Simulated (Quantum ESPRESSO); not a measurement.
# Band extrema and thermoelectric coefficients of NaLaTe2 (invented, started as CuAu-ordered zincblende), part 2 of 7

Aim: where do the bands of NaLaTe2 (invented, started as CuAu-ordered zincblende) have their extrema, how heavy are electrons and holes, and what Seebeck coefficient follows?

Quantum ESPRESSO 7.5; DFT PBEsol, scalar-relativistic, plane waves, GBRV ultrasoft pseudopotentials.

So far, gap on the ground-state mesh (eV): step 2 (a first look on a coarse mesh) 1.87.

## Step 3: Relaxation

Band edges move by tens of meV for each per cent of volume, so cell and ions are relaxed before anything is read from the bands.

relax.in reads:

```
 &control
    calculation='vc-relax',
    prefix='x',
    outdir='./tmp',
    pseudo_dir='./pseudo',
    tprnfor=.true.,
    tstress=.true.,
    forc_conv_thr=2.0d-05,
    etot_conv_thr=1.0d-07,
    nstep=40,
 /
 &system
    ibrav=0,
    nat=4,
    ntyp=3,
    ecutwfc=45.0,
    ecutrho=270.0,
    occupations='fixed',
    nbnd=18,
 /
 &electrons
    conv_thr=1.0d-11,
    mixing_beta=0.7,
    electron_maxstep=100,
 /
 &ions
 /
 &cell
    press_conv_thr=0.1,
 /
ATOMIC_SPECIES
 Na     22.9898  Na.upf
 La    138.9055  La.upf
 Te    127.6000  Te.upf
CELL_PARAMETERS angstrom
     5.348050000    0.000000000    0.000000000
     0.000000000    5.348050000    0.000000000
     0.000000000    0.000000000    7.563290000
ATOMIC_POSITIONS crystal
 Na     0.000000000   0.000000000   0.000000000
 La     0.500000000   0.500000000   0.500000000
 Te     0.000000000   0.500000000   0.250000000
 Te     0.500000000   0.000000000   0.750000000
K_POINTS automatic
 6 6 4 0 0 0
```

The run is started by

```sh
> OMP_NUM_THREADS=1 mpirun -n 4 pw.x -nk 4 -in relax.in > relax.out
```

The log of the run:

```text
[banner, memory and clock lines left out]
Program PWSCF v.7.5

     Message from routine setup:
     using ibrav=0 with symmetry is DISCOURAGED, use correct ibrav instead

     G-vector sticks info

     bravais-lattice index     =            0
     lattice parameter (alat)  =      10.1063  a.u.
     unit-cell volume          =    1459.8165 (a.u.)^3
     number of atoms/cell      =            4
     number of atomic types    =            3
     number of electrons       =        32.00
     number of Kohn-Sham states=           18
     kinetic-energy cutoff     =      45.0000  Ry
     charge density cutoff     =     270.0000  Ry
     scf convergence threshold =      1.0E-11
     mixing beta               =       0.7000
     number of iterations used =            8  plain     mixing
     energy convergence thresh.=      1.0E-07
     force convergence thresh. =      2.0E-05
     press convergence thresh. =      1.0E-01
     Exchange-correlation= SLA  PW   PSX  PSC
                           (   1   4  10   8   0   0   0)
     nstep                     =           40

     celldm(1)=  10.106350  celldm(2)=   0.000000  celldm(3)=   0.000000
     celldm(4)=   0.000000  celldm(5)=   0.000000  celldm(6)=   0.000000

     crystal axes: (cart. coord. in units of alat)
               a(1) = (   1.000000   0.000000   0.000000 )
               a(2) = (   0.000000   1.000000   0.000000 )
               a(3) = (   0.000000   0.000000   1.414215 )

     reciprocal axes: (cart. coord. in units 2 pi/alat)
               b(1) = (  1.000000  0.000000  0.000000 )
               b(2) = (  0.000000  1.000000  0.000000 )
               b(3) = (  0.000000  0.000000  0.707106 )

     PseudoPot. # 1 for Na read from file:
     ./pseudo/Na.upf
     Pseudo is Ultrasoft, Zval =  9.0
     Using radial grid of  819 points,  5 beta functions with:
                l(1) =   0
                l(2) =   0
                l(3) =   1
                l(4) =   1
                l(5) =   2
     Q(r) pseudized with  8 coefficients,  rinner =    1.250   1.250   1.250
                                                       1.250   1.250

     PseudoPot. # 2 for La read from file:
     ./pseudo/La.upf
     Pseudo is Ultrasoft + core correction, Zval = 11.0
     Using radial grid of  995 points,  8 beta functions with:
                l(1) =   0
                l(2) =   0
                l(3) =   1
                l(4) =   1
                l(5) =   2
                l(6) =   2
                l(7) =   3
                l(8) =   3
     Q(r) pseudized with  8 coefficients,  rinner =    1.700   1.700   1.700
                                                       1.700   1.700   1.700
                                                       1.700

     PseudoPot. # 3 for Te read from file:
     ./pseudo/Te.upf
     Pseudo is Ultrasoft + core correction, Zval =  6.0
     Using radial grid of  891 points,  5 beta functions with:
                l(1) =   0
                l(2) =   0
                l(3) =   1
[...]
Q(r) pseudized with  6 coefficients,  rinner =    1.800   1.800   1.800
                                                       1.800   1.800

     atomic species   valence    mass     pseudopotential
     Na                9.00    22.98980     Na( 1.00)
     La               11.00   138.90550     La( 1.00)
     Te                6.00   127.60000     Te( 1.00)

      8 Sym. Ops. (no inversion) found

   Cartesian axes

     site n.     atom                  positions (alat units)
         1        Na     tau(   1) = (   0.0000000   0.0000000   0.0000000  )
         2        La     tau(   2) = (   0.5000000   0.5000000   0.7071073  )
         3        Te     tau(   3) = (   0.0000000   0.5000000   0.3535536  )
         4        Te     tau(   4) = (   0.5000000   0.0000000   1.0606609  )

     number of k points=    30
                       cart. coord. in units 2pi/alat
        k(    1) = (   0.0000000   0.0000000   0.0000000), wk =   0.0138889
        k(    2) = (   0.0000000   0.0000000   0.1767766), wk =   0.0277778
        k(    3) = (   0.0000000   0.0000000  -0.3535531), wk =   0.0138889
        k(    4) = (   0.0000000   0.1666667   0.0000000), wk =   0.0555556
        k(    5) = (   0.0000000   0.1666667   0.1767766), wk =   0.1111111
        k(    6) = (   0.0000000   0.1666667  -0.3535531), wk =   0.0555556
        k(    7) = (   0.0000000   0.3333333   0.0000000), wk =   0.0555556
        k(    8) = (   0.0000000   0.3333333   0.1767766), wk =   0.1111111
        k(    9) = (   0.0000000   0.3333333  -0.3535531), wk =   0.0555556
        k(   10) = (   0.0000000  -0.5000000   0.0000000), wk =   0.0277778
        k(   11) = (   0.0000000  -0.5000000   0.1767766), wk =   0.0555556
        k(   12) = (   0.0000000  -0.5000000  -0.3535531), wk =   0.0277778
        k(   13) = (   0.1666667   0.1666667   0.0000000), wk =   0.0555556
        k(   14) = (   0.1666667   0.1666667   0.1767766), wk =   0.1111111
        k(   15) = (   0.1666667   0.1666667  -0.3535531), wk =   0.0555556
        k(   16) = (   0.1666667   0.3333333   0.0000000), wk =   0.1111111
[...]
Dense  grid:   109507 G-vectors     FFT dimensions: (  54,  54,  75)

     Smooth grid:    59589 G-vectors     FFT dimensions: (  45,  45,  64)

     Initial potential from superposition of free atoms

     starting charge      31.9638, renormalised to      32.0000

     negative rho (up, down):  7.705E-02 0.000E+00
     Starting wfcs are   33 randomized atomic wfcs

     per-process dynamical memory:   106.5 Mb

     Self-consistent Calculation

     iteration #  1     ecut=    45.00 Ry     beta= 0.70
     Davidson diagonalization with overlap
     ethr =  1.00E-02,  avg # of iterations =  1.0

     Threshold (ethr) on eigenvalues was too large:
     Diagonalizing with lowered threshold

     Davidson diagonalization with overlap
     ethr =  5.05E-04,  avg # of iterations =  1.8

     negative rho (up, down):  6.562E-02 0.000E+00

     total energy              =    -250.44594003 Ry
     estimated scf accuracy    <       0.15971440 Ry

     iteration #  2     ecut=    45.00 Ry     beta= 0.70
     Davidson diagonalization with overlap
     ethr =  4.99E-04,  avg # of iterations =  3.8

     negative rho (up, down):  5.731E-02 0.000E+00

     total energy              =    -250.47651051 Ry
     estimated scf accuracy    <       0.05546436 Ry

     iteration #  3     ecut=    45.00 Ry     beta= 0.70
     Davidson diagonalization with overlap
     ethr =  1.73E-04,  avg # of iterations =  4.6

     negative rho (up, down):  5.833E-02 0.000E+00

[...]
k(   29) = (  -0.5357769  -0.5357769   0.1849652), wk =   0.0277778
        k(   30) = (  -0.5357769  -0.5357769  -0.3699304), wk =   0.0138889

     Dense  grid:    91059 G-vectors     FFT dimensions: (  50,  50,  72)

     Smooth grid:    49603 G-vectors     FFT dimensions: (  45,  45,  60)

     Initial potential from superposition of free atoms

     starting charge      31.9638, renormalised to      32.0000

[...]
Starting wfcs are   33 randomized atomic wfcs

     per-process dynamical memory:   114.9 Mb

     Self-consistent Calculation

[...]
c_bands:  1 eigenvalues not converged
     c_bands:  2 eigenvalues not converged
     c_bands:  2 eigenvalues not converged
[...]
c_bands:  1 eigenvalues not converged
     c_bands:  1 eigenvalues not converged
[...]
c_bands:  1 eigenvalues not converged
     c_bands:  1 eigenvalues not converged
     c_bands:  1 eigenvalues not converged
[...]
c_bands:  1 eigenvalues not converged
[...]
total energy              =    -250.52781525 Ry
[...]
iteration # 13     ecut=    45.00 Ry     beta= 0.70
     Davidson diagonalization with overlap
     ethr =  6.74E-11,  avg # of iterations =  5.0

[...]
total energy              =    -250.52781527 Ry
     estimated scf accuracy    <       0.00000002 Ry

     iteration # 14     ecut=    45.00 Ry     beta= 0.70
     Davidson diagonalization with overlap
     ethr =  5.78E-11,  avg # of iterations =  3.9

[...]
total energy              =    -250.52781527 Ry
     estimated scf accuracy    <          2.4E-10 Ry

     iteration # 15     ecut=    45.00 Ry     beta= 0.70
     Davidson diagonalization with overlap
     ethr =  7.59E-13,  avg # of iterations =  7.4

     negative rho (up, down):  5.522E-02 0.000E+00

     total energy              =    -250.52781527 Ry
     estimated scf accuracy    <          2.3E-09 Ry

     iteration # 16     ecut=    45.00 Ry     beta= 0.70
     Davidson diagonalization with overlap
     ethr =  7.59E-13,  avg # of iterations =  5.4

     negative rho (up, down):  5.522E-02 0.000E+00

     total energy              =    -250.52781527 Ry
     estimated scf accuracy    <          5.0E-11 Ry

     iteration # 17     ecut=    45.00 Ry     beta= 0.70
     Davidson diagonalization with overlap
     ethr =  1.57E-13,  avg # of iterations =  2.0

     negative rho (up, down):  5.522E-02 0.000E+00

     total energy              =    -250.52781527 Ry
     estimated scf accuracy    <          4.5E-11 Ry

     iteration # 18     ecut=    45.00 Ry     beta= 0.70
     Davidson diagonalization with overlap
     ethr =  1.40E-13,  avg # of iterations =  2.7

     negative rho (up, down):  5.522E-02 0.000E+00

     total energy              =    -250.52781527 Ry
     estimated scf accuracy    <          3.0E-12 Ry

     iteration # 19     ecut=    45.00 Ry     beta= 0.70
     Davidson diagonalization with overlap
     ethr =  1.00E-13,  avg # of iterations =  1.6

     negative rho (up, down):  5.522E-02 0.000E+00

     total energy              =    -250.52781527 Ry
     estimated scf accuracy    <          2.5E-13 Ry

     iteration # 20     ecut=    45.00 Ry     beta= 0.70
     Davidson diagonalization with overlap
     ethr =  1.00E-13,  avg # of iterations =  1.0

     negative rho (up, down):  5.522E-02 0.000E+00

     End of self-consistent calculation

[...]
k = 0.0000 0.0000-0.3699 (  6214 PWs)   bands (ev):

[...]
k = 0.0000 0.1786-0.3699 (  6162 PWs)   bands (ev):

[...]
k = 0.0000 0.3572 0.0000 (  6192 PWs)   bands (ev):

[...]
k = 0.0000 0.3572 0.1850 (  6188 PWs)   bands (ev):

[...]
k = 0.0000 0.3572-0.3699 (  6182 PWs)   bands (ev):

[...]
k =-0.0000-0.5358 0.0000 (  6180 PWs)   bands (ev):

[...]
k =-0.0000-0.5358 0.1850 (  6204 PWs)   bands (ev):

[...]
k =-0.0000-0.5358-0.3699 (  6216 PWs)   bands (ev):

[...]
k = 0.1786 0.1786 0.0000 (  6192 PWs)   bands (ev):

[...]
k = 0.1786 0.1786 0.1850 (  6178 PWs)   bands (ev):

[...]
k = 0.1786 0.1786-0.3699 (  6170 PWs)   bands (ev):

[...]
k = 0.1786 0.3572 0.0000 (  6192 PWs)   bands (ev):

[...]
k = 0.1786 0.3572 0.1850 (  6196 PWs)   bands (ev):

[...]
k = 0.1786 0.3572-0.3699 (  6190 PWs)   bands (ev):

[...]
k = 0.1786-0.5358 0.0000 (  6194 PWs)   bands (ev):

[...]
k = 0.1786-0.5358 0.1850 (  6210 PWs)   bands (ev):

[...]
k = 0.1786-0.5358-0.3699 (  6224 PWs)   bands (ev):

[...]
k = 0.3572 0.3572 0.0000 (  6216 PWs)   bands (ev):

[...]
k = 0.3572 0.3572 0.1850 (  6214 PWs)   bands (ev):

[...]
4.9381   5.0667

          k = 0.3572 0.3572-0.3699 (  6192 PWs)   bands (ev):

[...]
5.0769   5.1717

          k = 0.3572-0.5358 0.0000 (  6228 PWs)   bands (ev):

[...]
4.8597   4.9595

          k = 0.3572-0.5358 0.1850 (  6200 PWs)   bands (ev):

[...]
4.9642   4.9869

          k = 0.3572-0.5358-0.3699 (  6188 PWs)   bands (ev):

   -48.1524 -29.6302 -20.2446 -20.2443 -20.2364 -13.3898 -13.3723 -13.3298
    -6.4346  -6.4183   1.1584   1.1762   1.5707   1.6668   1.9516   2.1271
     5.0373   5.0941

          k =-0.5358-0.5358 0.0000 (  6220 PWs)   bands (ev):

   -48.1524 -29.6296 -20.2446 -20.2446 -20.2363 -13.3884 -13.3884 -13.3349
    -6.3972  -6.3972   0.7991   0.8774   2.0374   2.0742   2.0742   2.0973
     4.8787   4.8787

          k =-0.5358-0.5358 0.1850 (  6200 PWs)   bands (ev):

   -48.1524 -29.6296 -20.2446 -20.2446 -20.2363 -13.3884 -13.3884 -13.3351
    -6.3984  -6.3984   0.9134   1.0019   1.8084   1.9437   2.0811   2.0811
     4.9223   4.9225

          k =-0.5358-0.5358-0.3699 (  6208 PWs)   bands (ev):

   -48.1524 -29.6296 -20.2446 -20.2446 -20.2363 -13.3883 -13.3883 -13.3353
    -6.3995  -6.3995   1.1154   1.1905   1.5049   1.7253   2.0881   2.0881
     4.9775   4.9777

     highest occupied, lowest unoccupied level (ev):     2.5290    4.7072

!    total energy              =    -250.52781527 Ry
     estimated scf accuracy    <          6.1E-14 Ry

     The total energy is the sum of the following terms:
     one-electron contribution =    -118.13442355 Ry
     hartree contribution      =      66.63487809 Ry
     xc contribution           =     -91.69030729 Ry
     ewald contribution        =    -107.33796253 Ry

     convergence has been achieved in  20 iterations

     negative rho (up, down):  5.522E-02 0.000E+00

     Forces acting on atoms (cartesian axes, Ry/au):

     atom    1 type  1   force =     0.00000000    0.00000000    0.00000000
     atom    2 type  2   force =     0.00000000    0.00000000    0.00000000
     atom    3 type  3   force =     0.00000000    0.00000000   -0.00000635
     atom    4 type  3   force =     0.00000000    0.00000000    0.00000635

     Total force =     0.000009     Total SCF correction =     0.000000

     Computing stress (Cartesian axis) and pressure

     negative rho (up, down):  5.522E-02 0.000E+00
          total   stress  (Ry/bohr**3)                   (kbar)     P=       -0.01
  -0.00000008  -0.00000000   0.00000000           -0.01       -0.00        0.00
   0.00000000  -0.00000008   0.00000000            0.00       -0.01        0.00
   0.00000000   0.00000000  -0.00000001            0.00        0.00       -0.00

     XML data file, charge density, pseudopotentials, collected wavefunctions
```

Wall time 14 min (4 MPI ranks of Arm Neoverse V2, shared host); peak memory 0.39 GiB.

Relaxation path (22 of 27):

```tsv
step	energy less that of the first step (eV)	largest force (eV/Å)	volume (Å³)
1	0.0000	0.7504	216.32
2	-0.1015	0.6542	212.51
3	-0.2317	0.4998	206.89
5	-0.4635	0.1977	186.86
6	-0.4657	0.2096	186.07
7	-0.4701	0.2062	184.92
8	-0.4757	0.1828	183.60
10	-0.4868	0.0478	180.12
11	-0.4873	0.0051	179.65
12	-0.4873	0.0010	179.78
13	-0.4873	0.0011	179.89
15	-0.4873	0.0021	179.95
16	-0.4873	0.0025	179.97
17	-0.4873	0.0029	180.00
18	-0.4874	0.0034	180.04
20	-0.4874	0.0043	180.14
21	-0.4875	0.0045	180.19
22	-0.4875	0.0042	180.24
23	-0.4875	0.0030	180.22
25	-0.4876	0.0005	180.09
26	-0.4876	0.0000	180.06
27	-0.4858	0.0002	180.06
```

```tsv
conventional cell, symmetrised	before	after	change
a (Å)	5.348	4.991	-6.7 %
b (Å)	5.348	4.991	-6.7 %
c (Å)	7.563	7.228	-4.4 %
volume (Å³/atom)	54.08	45.01	-16.8 %
```

The atoms that moved most (Å, as changes of fractional coordinates times the final cell):

```tsv
atom	dx	dy	dz	length
Te4	0.000	0.000	-0.027	0.027
Te3	0.000	0.000	0.027	0.027
```

Numbers from this step:

| Property | Result |
| --- | --- |
| free energy | -3408.6046 eV |
| energy per atom | -852.1511 eV |
| volume per atom | 45.01 Å³ |
| pressure | -6.67e-4 GPa |
| gap on the ground-state mesh | 2.178 eV |

The relaxation ends with a largest force of 1.6e-4 eV/Å.

(Part 2 of 7 ends here.)

[Launcher and loader lines and one remark on files are left out of these logs.]

[Logs are printed without paths, hosts, clocks, repeated set-up lines and the standing remarks that a program may print on its own settings, such as how far it seeks lower states.]

[Hosts, paths, dates, database ids (printed as entryN), source tags and the programs' standing remarks are cut or masked in the printed files.]
